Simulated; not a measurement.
# Amorphous Li3PO4: valence band and core levels, part 3 of 7

Aim: make a small model of amorphous Li3PO4 and see how disorder spreads its core levels and valence spectrum.

DFT, PBE, plane-wave PAW, default files, scalar-relativistic.

So far. Step 3 (Dynamics at 2400 K): Beyond half the shortest lattice vector, 3.5 Å, g(r) counts periodic images.

## (4) Dynamics at 1320 K

A short run with the thermostat set to 1320 K, starting from rest and too brief to equilibrate, lets it settle further; the cutoff and mesh are cut down, since only a plausible structure is wanted.

input.yaml

```yaml
crystal:
  lattice:
    - [7.0445875926, 0.0, 0.0]
    - [0.0, 7.0445875926, 0.0]
    - [0.0, 0.0, 7.0445875926]
  atoms:
    - { symbol: Li, position: [0.6426793729, 0.7211245739, 0.7133535472] }
    - { symbol: Li, position: [0.3550504915, 0.5361153727, 0.6942440201] }
    - { symbol: Li, position: [0.1514171666, 0.7947578983, 1.0429698202] }
    - { symbol: Li, position: [0.2197112729, 0.234665952, 0.1353300776] }
    - { symbol: Li, position: [-0.0203999272, 0.5145770417, 0.5079442283] }
    - { symbol: Li, position: [0.5006278066, 0.9935709574, 0.3885546322] }
    - { symbol: Li, position: [0.8852508337, 0.7783701497, 0.2041543944] }
    - { symbol: Li, position: [-0.0356471065, 0.1965845272, 0.2320324319] }
    - { symbol: Li, position: [0.6108731821, 0.3274544111, 1.0040977636] }
    - { symbol: Li, position: [0.8814230146, 0.0044789595, 0.8959561234] }
    - { symbol: Li, position: [0.3100568238, 0.5853423088, 0.2036753662] }
    - { symbol: Li, position: [0.7553650853, 0.1829911977, 0.6794949603] }
    - { symbol: P, position: [0.5330796369, 0.404910668, 0.4473160986] }
    - { symbol: P, position: [0.4567753683, 0.9860328246, -0.053776557] }
    - { symbol: P, position: [0.137827582, 0.9182632542, 0.5643034412] }
    - { symbol: P, position: [0.9305793018, 0.4959478479, 0.9359833679] }
    - { symbol: O, position: [0.4238298892, 0.1949238147, -0.0157206274] }
    - { symbol: O, position: [0.7576989354, 0.7198814112, 0.4262582135] }
    - { symbol: O, position: [0.0546088299, 0.5500405805, 0.1234637949] }
    - { symbol: O, position: [0.6231102376, -0.0295705066, 0.7809859989] }
    - { symbol: O, position: [-0.034266962, 1.0102233911, 0.1160519291] }
    - { symbol: O, position: [0.3281462962, 0.5028511643, 0.4599490874] }
    - { symbol: O, position: [0.8574873473, 0.2838644325, -0.0602990889] }
    - { symbol: O, position: [0.2520679377, 0.9350252692, 0.7769558667] }
    - { symbol: O, position: [-0.0390272231, 0.0540996054, 0.5239632288] }
    - { symbol: O, position: [0.2644480992, -0.0894915952, 0.3896205105] }
    - { symbol: O, position: [0.5735667319, 0.3961681939, 0.6486793018] }
    - { symbol: O, position: [0.6521198475, 0.5993881798, 0.2967183432] }
    - { symbol: O, position: [0.7635462283, 0.62273308, 0.9660248856] }
    - { symbol: O, position: [0.588183756, 0.2457122642, 0.3041646505] }
    - { symbol: O, position: [0.0933487086, 0.4888969225, 0.7949078548] }
    - { symbol: O, position: [0.0750736924, 0.2864353543, 0.3839937158] }
kpoints:
  mp_grid: { grid: [1, 1, 1] }
scf:
  occupations: { method: fermi_dirac, width: 0.1 }
  n_extra_bands: 22
hamiltonian:
  xc: pbe
  pseudopotentials: { kind: paw }
output:
  forces: true
basis:
  ecutwfc: 320
md:
  timestep: 1.5
  n_steps: 120
  ensemble: nvt_langevin
  temperature: 1320
  seed: 1
```

The run is started by

```sh
$ dft run input.yaml --threads 3 --pin off --max-ram 8192MiB --backend cpu --events-out ev --progress --plain --runs-dir out
```

Numbers of over 12 decimals in the logs are rounded to 6 here.

Output:

```text
[...]
Crystal: 32 atoms, lattice volume = 349.596 Å³
Basis set: ecut = 320 eV, 4553 PW (Γ), exchange–correlation on 90×90×90 points (8 copies of the dense FFT grid, shifted against one another)
Bands: 98, of which v1, the nominal top of the filled ones, is band 76 counted from 1 (75 counted from 0)
Symmetry: 1 space group operations
k-points: 1
[...]
SCF iter   1: F=—  HF=-14564.781192 eV  |F-HF|=—  |Δ(HF+E_count)|=         —  Δρ=1.35e-2  dr2=3.28e-1  ethr=1.77e-3  ⟨swp⟩=7.0  Hψ=448  notcnv=0  defer=11
[...]
SCF iter  11: F=-14564.758694 eV  HF=-14564.758694 eV  |F-HF|=2.31e-9  |Δ(HF+E_count)|=  5.89e-10  Δρ=3.59e-6  dr2=2.77e-8  ethr=2.11e-11  ⟨swp⟩=4.0  Hψ=363  notcnv=0
SCF 1 converged in 11 iterations: F = -14564.758694 eV  dr2 = 2.77e-8
[...]
md step     0: t =     0.00 fs  T =     0.0 K  F+E_penalty+E_count = -14564.75869431 eV  E_kin = 0.000000 eV  (11 SCF iters)
[...]
SCF iter   8: F=-14564.971963 eV  HF=-14564.971963 eV  |F-HF|=6.02e-9  |Δ(HF+E_count)|=   8.57e-8  Δρ=3.39e-6  dr2=2.52e-8  ethr=2.11e-11  ⟨swp⟩=4.0  Hψ=366  notcnv=0
SCF 2 converged in 8 iterations: F = -14564.971963 eV  dr2 = 2.52e-8
md step     1: t =     1.50 fs  T =    91.7 K  F+E_penalty+E_count = -14564.97196321 eV  E_kin = 0.379268 eV  (8 SCF iters)
[...]
SCF iter  10: F=-14565.549633 eV  HF=-14565.549633 eV  |F-HF|=2.23e-9  |Δ(HF+E_count)|=   1.03e-8  Δρ=2.21e-6  dr2=7.25e-9  ethr=2.11e-11  ⟨swp⟩=5.0  Hψ=289  notcnv=0
SCF 3 converged in 10 iterations: F = -14565.549633 eV  dr2 = 7.25e-9
md step     2: t =     3.00 fs  T =   251.3 K  F+E_penalty+E_count = -14565.54963254 eV  E_kin = 1.039524 eV  (10 SCF iters)
[... from here on, the SCF cycles and remarks between the steps are left out ...]
md step     3: t =     4.50 fs  T =   481.4 K  F+E_penalty+E_count = -14566.35529645 eV  E_kin = 1.991272 eV  (10 SCF iters)
md step     4: t =     6.00 fs  T =   655.4 K  F+E_penalty+E_count = -14567.19665713 eV  E_kin = 2.710798 eV  (10 SCF iters)
md step     5: t =     7.50 fs  T =   826.8 K  F+E_penalty+E_count = -14567.93453159 eV  E_kin = 3.419720 eV  (9 SCF iters)
md step     6: t =     9.00 fs  T =   986.2 K  F+E_penalty+E_count = -14568.51695514 eV  E_kin = 4.079203 eV  (9 SCF iters)
md step     7: t =    10.50 fs  T =  1075.2 K  F+E_penalty+E_count = -14568.93290369 eV  E_kin = 4.447320 eV  (8 SCF iters)
md step     8: t =    12.00 fs  T =  1159.2 K  F+E_penalty+E_count = -14569.21182943 eV  E_kin = 4.794942 eV  (9 SCF iters)
md step     9: t =    13.50 fs  T =  1257.7 K  F+E_penalty+E_count = -14569.36185523 eV  E_kin = 5.202210 eV  (8 SCF iters)
md step    10: t =    15.00 fs  T =  1188.3 K  F+E_penalty+E_count = -14569.41221865 eV  E_kin = 4.915388 eV  (11 SCF iters)
md step    11: t =    16.50 fs  T =  1144.7 K  F+E_penalty+E_count = -14569.41278772 eV  E_kin = 4.734994 eV  (7 SCF iters)
md step    12: t =    18.00 fs  T =  1099.5 K  F+E_penalty+E_count = -14569.41319332 eV  E_kin = 4.548012 eV  (8 SCF iters)
md step    13: t =    19.50 fs  T =  1150.6 K  F+E_penalty+E_count = -14569.46580381 eV  E_kin = 4.759415 eV  (8 SCF iters)
md step    14: t =    21.00 fs  T =  1227.5 K  F+E_penalty+E_count = -14569.58622815 eV  E_kin = 5.077488 eV  (8 SCF iters)
md step    15: t =    22.50 fs  T =  1278.2 K  F+E_penalty+E_count = -14569.79906625 eV  E_kin = 5.286897 eV  (9 SCF iters)
md step    16: t =    24.00 fs  T =  1399.6 K  F+E_penalty+E_count = -14570.05794927 eV  E_kin = 5.789378 eV  (8 SCF iters)
md step    17: t =    25.50 fs  T =  1429.3 K  F+E_penalty+E_count = -14570.24466629 eV  E_kin = 5.911888 eV  (8 SCF iters)
md step    18: t =    27.00 fs  T =  1420.5 K  F+E_penalty+E_count = -14570.26936486 eV  E_kin = 5.875847 eV  (8 SCF iters)
md step    19: t =    28.50 fs  T =  1422.8 K  F+E_penalty+E_count = -14570.13074012 eV  E_kin = 5.885336 eV  (8 SCF iters)
md step    20: t =    30.00 fs  T =  1332.6 K  F+E_penalty+E_count = -14569.94518042 eV  E_kin = 5.512262 eV  (11 SCF iters)
md step    21: t =    31.50 fs  T =  1280.9 K  F+E_penalty+E_count = -14569.82107718 eV  E_kin = 5.298256 eV  (8 SCF iters)
md step    22: t =    33.00 fs  T =  1261.6 K  F+E_penalty+E_count = -14569.80585705 eV  E_kin = 5.218574 eV  (8 SCF iters)
md step    23: t =    34.50 fs  T =  1296.5 K  F+E_penalty+E_count = -14569.86694987 eV  E_kin = 5.362910 eV  (8 SCF iters)
md step    24: t =    36.00 fs  T =  1298.8 K  F+E_penalty+E_count = -14569.88959529 eV  E_kin = 5.372291 eV  (9 SCF iters)
md step    25: t =    37.50 fs  T =  1313.4 K  F+E_penalty+E_count = -14569.78306290 eV  E_kin = 5.432519 eV  (9 SCF iters)
md step    26: t =    39.00 fs  T =  1242.0 K  F+E_penalty+E_count = -14569.60191442 eV  E_kin = 5.137310 eV  (8 SCF iters)
md step    27: t =    40.50 fs  T =  1147.8 K  F+E_penalty+E_count = -14569.40347849 eV  E_kin = 4.747589 eV  (8 SCF iters)
md step    28: t =    42.00 fs  T =  1095.6 K  F+E_penalty+E_count = -14569.24450441 eV  E_kin = 4.531573 eV  (8 SCF iters)
md step    29: t =    43.50 fs  T =  1066.2 K  F+E_penalty+E_count = -14569.18555182 eV  E_kin = 4.410102 eV  (8 SCF iters)
md step    30: t =    45.00 fs  T =  1058.0 K  F+E_penalty+E_count = -14569.18969007 eV  E_kin = 4.376404 eV  (10 SCF iters)
md step    31: t =    46.50 fs  T =  1067.0 K  F+E_penalty+E_count = -14569.24712402 eV  E_kin = 4.413451 eV  (8 SCF iters)
md step    32: t =    48.00 fs  T =  1143.0 K  F+E_penalty+E_count = -14569.36357706 eV  E_kin = 4.727856 eV  (8 SCF iters)
md step    33: t =    49.50 fs  T =  1119.6 K  F+E_penalty+E_count = -14569.47584036 eV  E_kin = 4.631009 eV  (7 SCF iters)
md step    34: t =    51.00 fs  T =  1164.9 K  F+E_penalty+E_count = -14569.54242292 eV  E_kin = 4.818409 eV  (7 SCF iters)
md step    35: t =    52.50 fs  T =  1216.4 K  F+E_penalty+E_count = -14569.53348560 eV  E_kin = 5.031338 eV  (8 SCF iters)
md step    36: t =    54.00 fs  T =  1173.3 K  F+E_penalty+E_count = -14569.40529979 eV  E_kin = 4.853146 eV  (7 SCF iters)
md step    37: t =    55.50 fs  T =  1121.4 K  F+E_penalty+E_count = -14569.19339061 eV  E_kin = 4.638586 eV  (8 SCF iters)
md step    38: t =    57.00 fs  T =  1127.8 K  F+E_penalty+E_count = -14568.94849175 eV  E_kin = 4.665016 eV  (8 SCF iters)
md step    39: t =    58.50 fs  T =  1139.7 K  F+E_penalty+E_count = -14568.70742785 eV  E_kin = 4.714020 eV  (7 SCF iters)
[...]
md step    55: t =    82.50 fs  T =  1181.9 K  F+E_penalty+E_count = -14569.63121934 eV  E_kin = 4.888704 eV  (8 SCF iters)
md step    56: t =    84.00 fs  T =  1251.8 K  F+E_penalty+E_count = -14569.86071272 eV  E_kin = 5.177745 eV  (8 SCF iters)
md step    57: t =    85.50 fs  T =  1324.9 K  F+E_penalty+E_count = -14570.08709282 eV  E_kin = 5.480201 eV  (8 SCF iters)
md step    58: t =    87.00 fs  T =  1397.2 K  F+E_penalty+E_count = -14570.23432895 eV  E_kin = 5.779127 eV  (8 SCF iters)
md step    59: t =    88.50 fs  T =  1230.3 K  F+E_penalty+E_count = -14570.25640176 eV  E_kin = 5.088946 eV  (8 SCF iters)
md step    60: t =    90.00 fs  T =  1205.4 K  F+E_penalty+E_count = -14570.19520470 eV  E_kin = 4.985984 eV  (10 SCF iters)
md step    61: t =    91.50 fs  T =  1186.2 K  F+E_penalty+E_count = -14570.08426372 eV  E_kin = 4.906398 eV  (8 SCF iters)
md step    62: t =    93.00 fs  T =  1143.4 K  F+E_penalty+E_count = -14569.96405853 eV  E_kin = 4.729608 eV  (8 SCF iters)
md step    63: t =    94.50 fs  T =  1156.7 K  F+E_penalty+E_count = -14569.89807203 eV  E_kin = 4.784524 eV  (8 SCF iters)
md step    64: t =    96.00 fs  T =  1186.6 K  F+E_penalty+E_count = -14569.87106561 eV  E_kin = 4.908229 eV  (8 SCF iters)
md step    65: t =    97.50 fs  T =  1107.7 K  F+E_penalty+E_count = -14569.82598024 eV  E_kin = 4.581762 eV  (8 SCF iters)
SCF iter   1: F=—  HF=-14569.756568 eV  |F-HF|=—  |Δ(HF+E_count)|=         —  Δρ=9.67e-4  dr2=1.32e-3  ethr=6.68e-6  ⟨swp⟩=6.0  Hψ=290  notcnv=0  defer=16
[...]
SCF iter   8: F=-14569.757073 eV  HF=-14569.757073 eV  |F-HF|=2.40e-9  |Δ(HF+E_count)|=   1.43e-9  Δρ=1.05e-6  dr2=3.19e-9  ethr=2.11e-11  ⟨swp⟩=5.0  Hψ=291  notcnv=0
SCF 67 converged in 8 iterations: F = -14569.757073 eV  dr2 = 3.19e-9
md step    66: t =    99.00 fs  T =  1062.6 K  F+E_penalty+E_count = -14569.75707279 eV  E_kin = 4.395451 eV  (8 SCF iters)
SCF iter   1: F=—  HF=-14569.692392 eV  |F-HF|=—  |Δ(HF+E_count)|=         —  Δρ=7.99e-4  dr2=1.09e-3  ethr=8.66e-6  ⟨swp⟩=5.0  Hψ=261  notcnv=0  defer=16
[...]
```

Elapsed: 1.9 min, on 3 threads of Intel Xeon at 2.80GHz (Skylake/Cascade Lake), shared host; peak memory 0.42 GiB.

The trajectory, sampled:

```
time (fs)  T (K)  potential (meV/atom)
      0.0      0                   0.0
     12.0   1159                -139.2
     24.0   1400                -165.6
     36.0   1299                -160.3
     48.0   1143                -143.9
     60.0   1048                -118.4
     72.0   1061                -120.4
     84.0   1252                -159.4
     96.0   1187                -159.8
    108.0   1021                -164.8
    120.0   1116                -159.5
    132.0    950                -139.0
    144.0   1145                -151.0
    156.0   1234                -144.0
    168.0   1055                -132.0
    180.0   1159                -146.1
```

Mean square displacement at the end: Li 1.4 Å², P 0.12 Å², O 0.43 Å².

Positions (Å) and forces (eV/Å) at 180.0 fs:

```xyz
32
Lattice="7.045 0.000 0.000 0.000 7.045 0.000 0.000 0.000 7.045" Properties=species:S:1:pos:R:3:forces:R:3 pbc="T T T"
Li    4.416    4.870    4.942    0.232   -0.390    0.281
Li    1.896    2.083    5.383   -0.532    0.431   -0.091
Li    0.532    5.454    7.232    0.780   -0.496    0.129
Li    1.168    1.120    1.912    0.326   -0.666   -0.546
Li    0.171    3.410    3.312   -0.018   -0.064    0.003
Li    5.029    6.734    3.602    0.148    0.168    0.130
Li    5.392    4.926    1.371    0.907    1.272    0.106
Li   -1.449    1.062    1.455    0.845   -0.289   -0.495
Li    3.990    3.273    7.258   -0.449   -0.629   -0.479
Li    6.702    0.305    6.482   -0.270    0.535    0.010
Li    2.782    5.994    1.575   -0.074   -0.333    0.282
Li    5.333    1.843    4.862   -0.019    0.028   -0.165
P     3.498    2.865    3.209    4.620    0.342    1.496
P     3.017    6.588   -0.769    0.400   -0.542    2.569
P     0.907    5.939    3.837    3.887    0.451   -0.189
P     6.492    3.369    6.568    3.129    2.508   -1.025
O     2.407    0.900   -0.360   -0.312    1.348   -0.050
O     5.391    4.861    3.172    1.326    0.131    1.099
O     0.602    3.574    0.535   -1.116    0.449    0.051
O     4.291   -0.350    5.415    1.107    1.082   -1.561
O    -0.167    6.732    1.126   -0.735    0.200   -0.104
O     2.266    2.864    2.426   -2.140   -0.261   -0.640
O     5.697    2.157   -0.199   -2.250   -4.703    0.637
O     1.948    5.785    5.429   -2.461   -1.335   -1.026
O     0.016    0.159    4.424   -0.817    1.157   -0.263
O     2.137   -0.414    3.111   -1.364   -0.408   -0.169
O     3.528    2.936    4.798   -0.031   -0.317   -2.019
O     4.033    4.518    2.808   -1.960   -1.685   -1.008
O     5.364    4.476    6.668    0.616    0.147   -0.333
O     4.674    1.896    2.707   -2.434    1.568    1.525
O     0.086    3.277    5.151   -0.601   -0.173    0.708
O     0.174    1.270    3.407   -0.740    0.472    1.138
```

The pair distribution g(r) has structure finer than the step of the table below, so its rows give means over 0.2 Å, whole bins alone (the curve runs from 0.0308 to 4.90 Å). Peaks (Å: height): O–O 1.51: 1.74, 2.56: 3.70, 3.05: 2.23, 3.30: 1.62; O–Li 1.94: 2.96, 2.13: 2.53, 2.31: 2.86, 4.16: 1.68; O–P 1.57: 16.8, 3.98: 3.18; Li–Li 2.43: 2.25, 3.05: 3.28, 3.48: 1.49, 4.47: 1.88; Li–P 2.56: 4.67, 2.87: 3.15, 3.05: 2.65, 3.61: 2.53.

From the last frames. Table of pair distribution g(r) by r; means over each step:

```
r (Å)    O–O   O–Li     O–P  Li–Li   Li–P
  1.2      0      0       0      0      0
  1.4  0.402      0    1.88      0      0
  1.6  0.544  0.594    8.76      0      0
  1.8      0   1.82    1.34      0      0
  2.0      0   2.15  0.0779      0      0
  2.2      0   1.80       0  0.222      0
  2.4  0.842   1.36  0.0267   1.68  0.717
  2.6   2.45  0.607   0.312   1.45   2.65
  2.8  0.912  0.974   0.407  0.521   1.71
  3.0   1.19  0.744   0.420   1.82   1.90
  3.2   1.21  0.823   0.542   1.37   1.46
  3.4   1.23  0.840   0.319  0.795   1.29
  3.6  0.991   1.01    1.07   1.02   2.14
  3.8  0.978  0.901    1.30  0.869   1.14
  4.0   1.08  0.926    2.20  0.886  0.982
  4.2  0.815   1.32    1.24  0.796  0.591
  4.4  0.739   1.14    1.39  0.792  0.208
  4.6  0.768   1.17    1.36  0.805  0.400
  4.8  0.907  0.904   0.587  0.866  0.757
```

Beyond half the shortest lattice vector, 3.5 Å, g(r) counts periodic images.

This step gave:

| Property | Result |
| --- | --- |
| free energy | -14569.4352 eV |
| energy at zero smearing | -14569.4351 eV |
| Fermi energy | 5.303 eV |
| gap by band count | 1.955 eV |

(Continued in part 4 of 7.)

[Logs are printed without paths, hosts, clocks, repeated set-up lines and the standing remarks that a program may print on its own settings, such as how far it seeks lower states.]

[Hosts, paths, dates, database ids (printed as entryN), source tags and the programs' standing remarks are cut or masked in the printed files.]

[Maps of the electrostatic potential energy from the program leave out the sawtooth potential of an applied field or a dipole correction, so their vacuum need not be flat; work functions include it.]
